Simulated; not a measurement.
Entries from a set of simulations; values are calculated unless marked as measured.

```
! title: NiS2 monolayer (2H): from the cell to its phonons
! method: DFT PBE, scalar-relativistic, plane waves, PAW; PAW set soft_1
! program: unnamed code
! settings of one run: cutoff 420 eV, 18×18×1 k-mesh, 6×6×1 q-mesh, Methfessel-Paxton occupations, smearing width 0.2 eV, PAW set soft 1
! cost: 5 runs, 35 min in all on 8 threads of Arm Neoverse N1, shared host (the runs of this entry)
! notes: This run has no spin polarisation, although Ni can carry a moment. Values taken over the cell’s volume include its vacuum. The program’s warnings: eigensolver not converged. With no gap, or one that is small against the smearing, the frequencies hang on the k mesh and the smearing, most of all near Kohn anomalies. The phonon runs are without spin polarisation, although Ni often carries a moment. In a sheet or slab the interpolated bending branch near Γ is rough, since the rotational sum rule isn’t imposed. A phonon run warned that its eigensolver left some bands unconverged in a pass. [rest of the remark cut]
! space group after relaxation (within 0.01 Å): P-6m2
! area per atom: 3.61 Å²
! electronic character: no gap on this mesh
! highest optical mode at the zone centre (no LO-TO term): 434 cm⁻¹
! lowest optical zone-centre mode: 116 cm⁻¹
! lowest mode on the q mesh (acoustic modes at Γ apart): 23.1 cm⁻¹
! highest frequency on the path or at a solved wavevector: 434 cm⁻¹
! zero-point energy per atom: 34.9 meV
! heat capacity at 300 K: 22.9 J/(mol atoms K)
! vibrational entropy at 300 K: 33.0 J/(mol atoms K)
! imaginary modes on the 6×6×1 q mesh: none
CELL_PARAMETERS angstrom
3.53437 0.00000 0.00000
-1.76718 3.06085 0.00000
0.00000 0.00000 30.00000
ATOMIC_POSITIONS crystal
Ni 0.33333 0.66667 0.33333
S 0.66667 0.33333 0.36872
S 0.66667 0.33333 0.29795
```

[Logs are printed without paths, hosts, clocks, repeated set-up lines and the standing remarks that a program may print on its own settings, such as how far it seeks lower states.]

[Hosts, paths, dates, database ids (printed as entryN), source tags and the programs' standing remarks are cut or masked in the printed files.]
